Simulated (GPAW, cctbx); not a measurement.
# ZrB: deformation density and structure factors from DFT

Aim: compute the bonding part of the density of ZrB, find which reflections carry it, and see how it biases an ordinary refinement.

The structure was built from the rock-salt structure type, with a starting volume within about 10 % of a database entry's, and then relaxed; it need not be the stable form. All numbers below are calculated.

## Step 1: Relax the structure

The density hangs on the geometry, so cell and atoms are relaxed first, with the symmetry held. The cutoff is set higher than for the density because stress converges slowly with plane waves.

Settings: GPAW 26.7.0, PBE, 670 eV, 7×7×7 k-points, Fermi–Dirac width 0.1 eV, BFGS to 0.03 eV/Å.

```text
cell
1.0
     0.000000000    2.427443498    2.427443498
     2.427443498    0.000000000    2.427443498
     2.427443498    2.427443498    0.000000000
Zr B
1 1
Direct
0.000000000 0.000000000 0.000000000
0.500000000 0.500000000 0.500000000
```

```console
$ OMP_NUM_THREADS=1 mpirun -n 4 gpaw python run.py > gpaw.log
```

```text
BFGS:    0      -14.909441        0.423628
BFGS:    1      -14.916064        0.284811
BFGS:    2      -14.921979        0.007376
cell  3.4648 3.4648 3.4648  60.00 60.00 60.00
volume 29.411 A^3, largest force 0.000 eV/A, largest stress 0.08 GPa
```

After 2 steps the volume has changed by +2.8 % and the energy by -0.013 eV; the largest stress left is 0.08 GPa. It took 11 s on 4 cores of Arm Neoverse V1 (shared host), peak memory 0.67 GiB.

Relaxed structure: Fm-3m (no. 225), a = 4.8999 Å, b = 4.8999 Å, c = 4.8999 Å, α = 90.00°, β = 90.00°, γ = 90.00°.

| atom | mult. | x | y | z |
| --- | --- | --- | --- | --- |
| Zr1 | 4 | 0 | 0 | 0 |
| B1 | 4 | 1/2 | 0 | 0 |

## Step 2: The all-electron density

X-rays see the whole electron density, so the PAW density is rebuilt with its core regions. Subtracting spherical free atoms from the same code cancels the cores and leaves the deformation density Δρ, the part due to bonding.

Settings: PBE, 550 eV, 8×8×8 k-points, Fermi–Dirac width 0.1 eV; primitive cell of 2 atoms.

```console
$ OMP_NUM_THREADS=1 mpirun -n 4 gpaw python run.py > gpaw.log
```

```text
|iter:   1|       0s |  -15.690528 | +0.14 |       |
|iter:   2|       0s |  -15.477734 | -1.39 | -0.97 |
|iter:   3|       0s |  -14.882336 | -0.76 | -1.03 |
...
|iter:   6|       1s |  -14.892973c| -5.32 | -3.61 |
|iter:   7|       1s |  -14.892975c| -6.44 | -4.04c|
|iter:   8|       1s |  -14.892975c| -7.55c| -5.07c|
```

```text
grid (40, 40, 40)  electrons 45.000  moved by bonding 0.399 e
deformation density beyond 0.5 A of the nuclei: max 0.056, min -0.093 e/A^3
atom        x       y       z   Voronoi charge  moment
Zr1    0.0000  0.0000  0.0000      0.348       0.00
B 2    0.5000  0.5000  0.5000     -0.348       0.00
mean inner potential of superposed free atoms 23.638 V
total magnetic moment 0.000 muB
```

Deformation density in a plane through the shortest contact of the Zr atom at the origin, in 0.01 e/Å³ (clipped at ±99); x from -1.6 to 4.0 Å, y from 2.4 down to -2.4 Å:

```text
  4   4   5   5   .   .   4   5   3   5   .   .   1   4   4   5
 -3   2   4   4   5   4   4   4  -1  -4  -4   0  -5  -3   2   4
 -4   0   3   4   5   5   4   1  -2  -5   0   4  -3  -4   0   3
  0   0   0   1   4   3   0  -1   0   1   3   4   2   0   0   0
  3   0  -4  -4   4   0  -5  -2   2   4   5   5   4   3   0  -4
  4   2  -2  -5   .  -5  -3  -1   4   4   4   .   3   4   2  -2
  5   4   4   1   .   .   5   3   5   4   .   .   5   5   4   4
  4   2  -2  -6   .  -5  -3  -1   4   4   4   .   3   4   2  -2
  3   0  -4  -4   4   0  -5  -2   2   4   5   5   4   3   0  -4
  0  -1   0   1   4   3   0  -1   0   1   3   4   2   0  -1   0
 -4   0   3   4   5   5   3   1  -2  -5   0   4  -3  -4   0   3
 -3   2   4   4   5   4   4   4  -1  -4  -4   0  -6  -3   2   4
  4   4   5   5   .   .   4   5   3   5   .   .   1   4   4   5
```

Atoms in or within 0.15 Å of the plane: Zr (0.0, 0.0), B (2.5, 0.0) Å. Dots mark points within about 0.45 Å of a nucleus; large values next to them are atomic features.

B gains most (-0.35 e) and Zr loses most (+0.35 e), as electronegativity suggests. Such charges fall far short of formal ones, since overlapping free atoms already put density on their neighbours. Along the shortest contact from the Zr atom at the map's origin, Zr–B at 2.45 Å, Δρ is +0.04 e/Å³ at the midpoint and highest, +0.05, 0.74 Å from Zr (points within 0.5 Å of a nucleus left out): little piles up between the atoms. Point values carry grid noise of about 0.01 e/Å³. The run needed 8 iterations, 6.1 s.

## Step 3: Structure factors

The Fourier components of Δρ, added to those of the free atoms, give the static X-ray structure factors; the Mott–Bethe relation turns them into the Fourier components V of the potential that fast electrons feel.

```text
static structure factors of the conventional cell: F in electrons, V (Mott-Bethe) in volts
   h  k  l      d  |F| table  |F| free   |F| DFT   change   |V| free  |V| DFT  change %
   1  1  1  2.8290   117.909   117.871   116.801   -1.070     6.900    7.234      4.8
   0  2  0  2.4499   135.363   135.286   135.572    0.286    10.457   10.390     -0.6
   0  2  2  1.7324   118.374   118.381   118.329   -0.051     7.205    7.211      0.1
   1  3  1  1.4774    95.255    95.357    95.654    0.297     3.796    3.771     -0.7
   2  2  2  1.4145   107.592   107.747   107.509   -0.238     5.632    5.651      0.3
   0  4  0  1.2250   100.007   100.158   100.546    0.389     4.668    4.645     -0.5
   1  3  3  1.1241    82.754    82.869    82.797   -0.072     2.813    2.816      0.1
   0  4  2  1.0957    94.285    94.347    94.430    0.083     4.006    4.002     -0.1
   2  4  2  1.0002    89.702    89.659    89.607   -0.051     3.521    3.523      0.1
   3  3  3  0.9430    74.841    74.776    74.639   -0.137     2.260    2.264      0.2
   1  5  1  0.9430    74.841    74.776    74.860    0.083     2.260    2.257     -0.1
```

The largest X-ray change is -1.07 e on 111, 0.9 % of |F|. For electrons V goes as (Z − F)/g², so a change of F counts against Z − F, which is small at low angle and wherever the atoms' terms cancel: |V| of 111 moves by +4.8 % (6.90 to 7.23 V) against -0.9 % in |F|. The last three rows change by 0.14 e or less, against 1.07 e at the top: the effect is concentrated at low angle. The tabulated Hartree–Fock atoms differ from the free DFT atoms by up to 0.16 e, so the choice of reference atom matters too.

## Step 4: The functional ladder

The same geometry is run with other functionals, to see whether the bonding signal is larger than the spread between approximations. Free atoms are LDA for LDA and PBE otherwise; meta-GGAs and hybrids keep PBE cores. Any other changed setting is in the row's label.

| run | ΔF 111 (e) | ΔF 040 (e) | ΔF 131 (e) | q(B) (e) | moved (e) | time |
| --- | --- | --- | --- | --- | --- | --- |
| PBE | -1.070 | +0.389 | +0.297 | -0.348 | 0.399 | 6.1 s |
| LDA | -1.066 | +0.370 | +0.263 | -0.339 | 0.394 | 6 s |
| revPBE | -1.060 | +0.381 | +0.311 | -0.350 | 0.401 | 6.3 s |
| r2SCAN | -1.138 | +0.391 | +0.352 | -0.379 | 0.438 | 9.9 s |
| PBE 300 eV | -1.054 | +0.369 | +0.316 | -0.345 | 0.401 | 4.9 s |
| PBE 750 eV | -1.072 | +0.388 | +0.297 | -0.349 | 0.399 | 8.5 s |
| PBE 3×3×3 | -1.073 | +0.443 | +0.299 | -0.349 | 0.420 | 5.3 s |
| PBE 150 eV (unsound) | -0.822 | +0.261 | +0.541 | -0.299 | 0.386 | 4.3 s |

At the base's settings ΔF(111) spans -1.138 to -1.060 e, a spread of 7 % of the PBE value; over the three listed reflections the spread is at most 30 %, so the sign holds and the size hangs on the functional. The run marked unsound (cutoff far too low) misses ΔF(111) by 0.248 e. Times are from shared hosts.

## Step 5: Refining ordinary atoms against data with bonding

Routine crystallography fits spherical atoms. To see the bias, intensities are simulated from tabulated atoms plus the DFT change ΔF, so that bonding alone can misfit (964 reflections of the full sphere, merged to the counts below, to 0.5 Å, 1 % proportional noise plus counting noise, assumed isotropic U as listed, Δρ smeared by the mean U) and refined with cctbx over different ranges.

```csv
range,data,R1,GooF,U Zr1 (true 0.0046),U B1 (true 0.0083),largest shift (Å),"Δρ max, min (e/Å³)"
all data,41,0.0018,1.24,0.0046,0.0085,0.0000,"0.14, -0.17"
"low resolution, d > 0.84",12,0.0024,1.98,0.0045,0.0078,0.0000,"0.07, -0.09"
"high order, d < 0.75",25,0.0011,0.77,0.0046,0.0085,0.0000,"0.04, -0.11"
"occupancies free, d > 0.7",19,0.0020,1.54,0.0045,0.0090,0.0000,"0.06, -0.08"
```

With all data GooF is 1.24, diluted by the many high-angle data; the misfit shows at low resolution; the top residual peak, near noise level, lies 0.00 Å from B and 2.45 Å from Zr, on the atom. No U is off by more than 3 s.u. at low resolution. Symmetry fixes every coordinate, so the shifts are zero by construction. With Zr1 held at 1 and the scale free, the other occupancies refine to B1 1.024(0.018), within three s.u. of full.

## Step 6: Answer

Bonding moves 0.40 e in the primitive cell of ZrB and changes the structure factors of the conventional cell in the table above by at most 1.07 e (111, 0.9 %). The shortest bond, Zr–B, has Δρ = +0.04 e/Å³ at its midpoint. At the base's settings ΔF(111) spans -1.138 to -1.060 e, a spread of 7 % of the PBE value; over the three listed reflections the spread is at most 30 %, so the sign holds and the size hangs on the functional. With all data GooF is 1.24, diluted by the many high-angle data. Limits: static density, frozen cores, no spin–orbit coupling.

[Outputs are excerpts: Python notices, other lines and further rows are left out; steps that failed or that the build refused (PBEsol, TPSS) are not shown.]

[Logs are printed without paths, hosts, clocks, repeated set-up lines and the standing remarks that a program may print on its own settings, such as how far it seeks lower states.]
